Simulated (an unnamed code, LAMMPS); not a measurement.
# A ladder of settings on aqueous K+ and SO4 2-, 3.7 mol of salt per kg of water at 280 K (156 atoms), part 3 of 3

One fixed geometry of aqueous K+ and SO4 2-, 3.7 mol of salt per kg of water at 280 K (156 atoms) is solved on a ladder of settings. A setting counts as converged where the r.m.s. difference of forces stays under 1 % of the r.m.s. force.

unnamed code; Kohn-Sham DFT, PBE+D3(BJ), PAW (set soft_2), plane waves.

The cell: 57 O, 3 S, 90 H and 6 K. The network of contacts between molecules at the start is that of the classical potential that made the cell. The concentration wasn't checked against solubility and may exceed it. The density was typed from a rule of thumb and may lie off the real one at this temperature. Only the Γ point is sampled in the main run, in a cell whose shortest periodic width is 12 Å.

So far. Step 10 (Dispersion D4): Forces differ from the reference by 8.9 meV/Å r.m.s., 1.2 % of their size; the pressure by +0.18 GPa. The program warns that the dispersion model switches parameters near this geometry, so part of the change in forces and pressure may be an artefact. Step 11 (Norm-conserving potentials (1240 eV)): Forces differ from the reference by 22 meV/Å r.m.s., 2.9 % of their size; the pressure by -0.16 GPa and the gap by -0.013 eV.

### 15. Local order

These statistics describe the geometry on which the runs were made.

Density 1.45 g/cm³, 9.775 Å³ an atom.

Pair distribution functions g(r), in bins of 0.2 Å:

| r (Å) | total | H-H | H-O | H-K | H-S | O-O | O-K |
| --- | --- | --- | --- | --- | --- | --- | --- |
| 0.90 | 2.57 | 0.00 | 6.10 | 0.00 | 0.00 | 0.00 | 0.00 |
| 1.10 | 1.95 | 0.00 | 4.62 | 0.00 | 0.00 | 0.00 | 0.00 |
| 1.30 | 0.00 | 0.00 | 0.00 | 0.00 | 0.00 | 0.00 | 0.00 |
| 1.50 | 0.49 | 0.00 | 0.47 | 0.00 | 0.00 | 0.00 | 0.00 |
| 1.70 | 1.46 | 2.66 | 1.38 | 0.00 | 0.00 | 0.00 | 0.00 |
| 1.90 | 0.48 | 0.41 | 0.82 | 0.00 | 0.00 | 0.00 | 0.00 |
| 2.10 | 0.41 | 0.77 | 0.35 | 0.00 | 0.00 | 0.00 | 0.00 |
| 2.30 | 0.56 | 0.83 | 0.26 | 0.22 | 0.81 | 1.09 | 0.00 |
| 2.50 | 0.81 | 1.42 | 0.30 | 0.17 | 3.23 | 0.83 | 0.81 |
| 2.70 | 1.02 | 1.10 | 0.50 | 0.76 | 1.83 | 2.13 | 2.94 |
| 2.90 | 1.02 | 0.74 | 0.99 | 1.77 | 1.31 | 1.25 | 2.96 |
| 3.10 | 1.06 | 0.78 | 1.18 | 1.99 | 0.71 | 0.90 | 2.04 |
| 3.30 | 1.19 | 0.93 | 1.38 | 1.66 | 0.84 | 1.07 | 1.15 |
| 3.50 | 1.21 | 0.99 | 1.51 | 1.57 | 0.38 | 0.92 | 0.71 |
| 3.70 | 1.08 | 1.06 | 1.15 | 1.31 | 0.66 | 0.82 | 0.92 |
| 3.90 | 1.12 | 1.14 | 1.11 | 1.19 | 0.88 | 1.25 | 0.71 |
| 4.10 | 1.01 | 1.19 | 0.98 | 0.73 | 0.80 | 0.96 | 0.63 |
| 4.30 | 0.94 | 1.06 | 0.86 | 0.67 | 1.33 | 1.03 | 0.87 |
| 4.50 | 0.97 | 1.06 | 0.94 | 0.78 | 0.90 | 0.97 | 1.15 |
| 4.70 | 0.92 | 0.94 | 0.92 | 0.91 | 1.13 | 0.88 | 0.89 |
| 4.90 | 0.95 | 1.02 | 0.81 | 1.04 | 0.85 | 1.14 | 1.34 |
| 5.10 | 0.97 | 0.91 | 0.97 | 1.25 | 0.34 | 1.04 | 1.02 |
| 5.30 | 0.95 | 0.85 | 1.01 | 1.17 | 0.88 | 0.84 | 0.89 |
| 5.50 | 0.95 | 0.85 | 1.05 | 0.85 | 1.19 | 0.88 | 0.88 |
| 5.70 | 1.02 | 1.08 | 0.99 | 0.96 | 1.18 | 0.96 | 0.98 |

Bonds by pair of elements; cutoffs follow the first minimum of g(r), held within bounds set by covalent radii, and pairs that aren't listed don't count as bonded:

| pair A-B | cutoff (Å) | bonds | mean length (Å) | spread (Å) | shortest (Å) | B about A | A about B |
| --- | --- | --- | --- | --- | --- | --- | --- |
| H-O | 1.21 | 90 | 1 | 0 | 1 | 1 | 1.58 |
| O-K | 3.43 | 47 | 2.93 | 0.228 | 2.56 | 0.825 | 7.83 |
| O-S | 1.88 | 12 | 1.44 | 0.015 | 1.41 | 0.211 | 4 |

How many atoms have how many bonded neighbours:

| element | mean | 1 | 2 | 3 | 4 | 7 | 8 | 9 |
| --- | --- | --- | --- | --- | --- | --- | --- | --- |
| H | 1 | 90 | 0 | 0 | 0 | 0 | 0 | 0 |
| K | 7.83 | 0 | 0 | 0 | 0 | 3 | 1 | 2 |
| O | 2.61 | 4 | 19 | 29 | 5 | 0 | 0 | 0 |
| S | 4 | 0 | 0 | 0 | 3 | 0 | 0 | 0 |

Hydrogen bonds between water molecules (O–O under 3.5 Å, H–O···O angle under 30°):

| hydrogen bonds to other water | molecules |
| --- | --- |
| 0 | 1 |
| 1 | 6 |
| 2 | 16 |
| 3 | 12 |
| 4 | 8 |
| 5 | 2 |

First shells of the ions:

| ion | count | shell | mean number |
| --- | --- | --- | --- |
| K | 6 | water O within 3.6 A | 6.5 |

By these cutoffs all H atoms have 1, 50 % of K atoms have 7, 51 % of O atoms have 3 and all S atoms have 4 bonded neighbours. The 45 water molecules hold 2.58 hydrogen bonds each to other water on average, with a mean O–O distance of 2.86 Å. Ion shells in this frame: K 6.5 (water O within 3.6 Å).

The surroundings of O13, which bears the longest force, nearest first, numbered as they follow in the input and with coordinates relative to it.

| atom | x | y | z | distance (Å) | bonds | intrinsic-atomic-orbital charge (e) | Fx | Fy | Fz (eV/Å) |
| --- | --- | --- | --- | --- | --- | --- | --- | --- | --- |
| O13 | 0.00 | 0.00 | 0.00 | 0.00 | 2 | -0.97 | -5.53 | -1.47 | -0.04 |
| S12 | 1.34 | 0.36 | 0.25 | 1.41 | 4 | 2.56 | 0.09 | 1.94 | 0.59 |
| H20 | -0.38 | -0.43 | 1.66 | 1.76 | 1 | 0.35 | -0.96 | -0.03 | 0.85 |
| H41 | -1.24 | -1.46 | -0.53 | 1.98 | 1 | 0.37 | -0.53 | -0.18 | -0.89 |
| O11 | 1.88 | 0.65 | -1.04 | 2.25 | 1 | -0.88 | 2.69 | 0.82 | -3.38 |
| O14 | 1.99 | -0.73 | 0.90 | 2.31 | 1 | -0.90 | 2.12 | -2.92 | 1.71 |
| O15 | 1.43 | 1.56 | 1.06 | 2.37 | 2 | -0.95 | 0.97 | 1.19 | 1.44 |
| H36 | 1.12 | -0.12 | -2.21 | 2.48 | 1 | 0.37 | -0.20 | -0.82 | -0.23 |
| H35 | -0.02 | -1.28 | -2.16 | 2.51 | 1 | 0.37 | 0.31 | 0.80 | -0.36 |
| K151 | -1.94 | 1.03 | -1.51 | 2.67 | 9 | 0.85 | 0.55 | 0.84 | -0.34 |
| O19 | -0.69 | -0.39 | 2.61 | 2.73 | 3 | -0.78 | -0.13 | -0.26 | -0.12 |
| O40 | -1.53 | -1.91 | -1.37 | 2.81 | 3 | -0.75 | 0.85 | -0.07 | 1.30 |
| H68 | 0.28 | 2.44 | 1.36 | 2.81 | 1 | 0.36 | -0.60 | -0.20 | -0.13 |
| H50 | 0.99 | 1.87 | -1.92 | 2.86 | 1 | 0.37 | -0.18 | 0.83 | -0.36 |
| O34 | 0.50 | -0.67 | -2.76 | 2.88 | 3 | -0.78 | -0.46 | -0.38 | 0.11 |

The column of bonds counts only the pairs H-O within 1.21 Å, O-K within 3.43 Å, O-S within 1.88 Å; other neighbours, such as metal atoms beside each other in a compound, aren't counted, and periodic images can show an atom twice.

### 16. Results

- free energy per atom: -293.1820 eV/atom
- pressure: 1.426 GPa
- r.m.s. force component: 0.7571 eV/Å
- gap (highest filled to lowest empty level): 4.321 eV
- wall time of the 9 DFT runs: 6.9 min

Tightening the reference moves its forces by 1.1 % with a cutoff of 600 eV and 0.10 % with the k-mesh 2×2×2, so it isn't converged in the basis. Of the other numerical variants, support functions medium (1.6 %) lies over 1 %. Dispersion D4 (1.2 %) is in doubt, since the dispersion model switches parameters near this geometry. Among the changes of functional, dispersion, potentials or spin set against this reference that can be judged, functional r2SCAN+D3(BJ) (500 eV) moves the forces most, by 272 meV/Å r.m.s. (36 %). Left aside here: dispersion D4 (8.9 meV/Å). At 156 atoms the run with support functions medium takes roughly 6.3 times the time of plane waves (whose run also made extra analyses, so the like-for-like ratio is larger), in 13 SCF cycles against 9. In energy the support functions at preset levels lie below plane waves at 420 eV. Their grid holds more waves than that cutoff, so part of the difference is likely the reference's own basis error.

Between filled and empty levels lie 4.32 eV (at Γ alone); a semilocal functional tends to put such gaps too low. In a disordered cell it changes from sample to sample and from frame to frame. By these cutoffs all H atoms have 1, 50 % of K atoms have 7, 51 % of O atoms have 3 and all S atoms have 4 bonded neighbours. The 45 water molecules hold 2.58 hydrogen bonds each to other water on average, with a mean O–O distance of 2.86 Å.

What to keep in mind: In the spin-polarised runs the search for a state of lower energy was switched off. The force components of 0.76 eV/Å r.m.s. reflect the temperature of the frame as well as the gap between the generating potential and DFT, above all in bond lengths inside molecules. The pressure of a single frame lacks the kinetic term. Charged cells carry a uniform neutralising background, with no correction for images.

Wall times in the study that this comes from, which may hold more runs than are used here (K2H30SO19, 156 atoms), on shared hosts:

| program | run | level | charge | k-mesh | cutoff | hardware | wall time |
| --- | --- | --- | --- | --- | --- | --- | --- |
| unnamed code | SCF and DOS | PBE+D3(BJ) | 0 | 1×1×1 | 420 eV | 8 threads of Arm Neoverse V1 | 14 s |
| unnamed code | SCF and DOS | PBE+D3(BJ) | 0 | 2×2×2 | 420 eV | 8 threads of Arm Neoverse V1 | 2.2 min |
| unnamed code | SCF and DOS | r2SCAN+D3(BJ) | 0 | 1×1×1 | 500 eV | 8 threads of Arm Neoverse V1 | 35 s |
| unnamed code | SCF and DOS | PBE+D3(BJ), spin-polarised | -1 | 1×1×1 | 420 eV | 8 threads of Arm Neoverse V1 | 21 s |
| unnamed code | SCF and DOS | PBEsol+D3(BJ) | 0 | 1×1×1 | 420 eV | 8 threads of Arm Neoverse V1 | 14 s |
| unnamed code | SCF and DOS | PBE+D3(BJ), medium-accuracy support functions | 0 | 1×1×1 | 464 eV | 8 threads of Arm Neoverse V1 | 91 s |
| unnamed code | SCF and DOS | PBE+D3(BJ) | 0 | 1×1×1 | 600 eV | 8 threads of Arm Neoverse V1 | 21 s |
| unnamed code | SCF and DOS | PBE+D4 | 0 | 1×1×1 | 420 eV | 8 threads of Arm Neoverse V1 | 15 s |
| unnamed code | SCF and DOS | PBE+D3(BJ) | 0 | 1×1×1 | 1240 eV | 8 threads of Arm Neoverse V1 | 69 s |

[Hosts, paths, dates, database ids (printed as entryN), source tags and the programs' standing remarks are cut or masked in the printed files.]
